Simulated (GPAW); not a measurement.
# Calculated records

**1T-PtSeTe monolayer: simulated STM images**

The cell holds 3 atoms: 1 Te, 1 Pt and 1 Se. Cell: a = 3.888 Å, b = 3.888 Å, c = 18.697 Å, α = 90.0°, β = 90.0°, γ = 120.0°. Vacuum lies along c.

```xyz
3
Lattice="3.8877 0.0000 0.0000 -1.9439 3.3669 0.0000 0.0000 0.0000 18.6967" Properties=species:S:1:pos:R:3
Te    1.9439    1.1223    8.0000
Pt    0.0000    0.0000    9.4012
Se    0.0000    2.2446   10.6967
```

```yaml
method: GPAW, PAW setups; slab in vacuum (and 1 further level or step)
program: GPAW 26.7.0
settings_of_one_run: mode pw, cutoff 400 eV, PBE, k mesh (9, 9), fermi-dirac smearing, smearing width 0.05 eV, nbands 160, dipole on, probe 5.8 Å, height 3 Å, vac 8 Å, STM (-0.5, 0.5) V
cost: 3 runs, 11 min in all on 1 thread of Arm Neoverse V1, shared host (the runs of this entry)
notes: The levels nearest the Fermi level on the mesh lie 1.01 eV apart, so the slab is gapped there: the smearing puts the Fermi level inside the gap, and from either face the ionisation energy is the work function plus 0.49 eV. Both are Kohn-Sham levels on the mesh, and semilocal gaps are too small, so the affinity tends to come out too large and the ionisation energy too small. The relaxation of atoms and cell ran in a fully periodic cell without the dipole layer, so the atoms of this polar layer felt a small spurious field. The layer’s cell and atoms come from the relaxation; spin-orbit coupling and temperature are left out.
work_function_upper_and_lower_face_fermi_level_placed_in_the_gap_by_the_smearing: 5.153 and 4.373 eV
ionisation_energy_from_the_upper_face_highest_filled_level_on_the_mesh: 5.64 eV
electron_affinity_from_the_upper_face_lowest_empty_kohn_sham_level_on_the_mesh: 4.63 eV
dipole_along_the_normal: -0.0567 e Å
```

With plane waves and PBE the ionisation energy from the upper face is 5.64 eV and the Kohn-Sham electron affinity 4.63 eV. The two faces differ by 0.78 eV, the step that the slab's dipole makes (e p/(ε0 A) gives 0.78 eV), so the dipole layer is needed.

[Logs are printed without paths, hosts, clocks, repeated set-up lines and the standing remarks that a program may print on its own settings, such as how far it seeks lower states.]

[Hosts, paths, dates, database ids (printed as entryN), source tags and the programs' standing remarks are cut or masked in the printed files.]
